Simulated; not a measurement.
Computed results, one entry a study.

```xyz
13
Lattice="3.946 0.000 0.000 1.973 3.417 0.000 0.000 0.000 56.659" Properties=species:S:1:pos:R:3 subject="Slab bands of Ca(111), 13 layers" method="plane-wave DFT, PBEsol, built-in PAW" program="unnamed code" settings_of_one_run="cutoff 420 eV, 12×12×1 k-mesh, Fermi-Dirac occupations, smearing width 0.05 eV, surface Ca(111), 13 layers" cost="3 runs, 6.3 min in all on 4 threads of Intel Xeon Platinum 8488C (Sapphire Rapids), shared host (the runs of this entry)" notes="The program’s warnings: xc potential rough in thin density. The in-plane lattice is held at a typed value, so part of the relaxation answers the strain against the functional’s own lattice constant. Image-potential states are missing at this level, since the potential falls off too fast in the vacuum." work_function="2.90 eV" level_with_weight_on_the_outer_layers_nearest_the_fermi_level_at_the_zone_centre="-0.0888 eV" level_with_weight_on_the_outer_layers_nearest_the_fermi_level_at_m="-0.116 eV"
Ca    0.000    0.000    9.392
Ca    1.973    1.139   12.429
Ca    3.946    2.278   15.548
Ca    0.000    0.000   18.665
Ca    1.973    1.139   21.886
Ca    3.946    2.278   25.108
Ca    0.000    0.000   28.330
Ca    1.973    1.139   31.551
Ca    3.946    2.278   34.773
Ca    0.000    0.000   37.995
Ca    1.973    1.139   41.111
Ca    3.946    2.278   44.230
Ca    0.000    0.000   47.267
```

[Logs are printed without paths, hosts, clocks, repeated set-up lines and the standing remarks that a program may print on its own settings, such as how far it seeks lower states.]

[Hosts, paths, dates, database ids (printed as entryN), source tags and the programs' standing remarks are cut or masked in the printed files.]

[Maps of the electrostatic potential energy from the program leave out the sawtooth potential of an applied field or a dipole correction, so their vacuum need not be flat; planar profiles and work functions include it.]
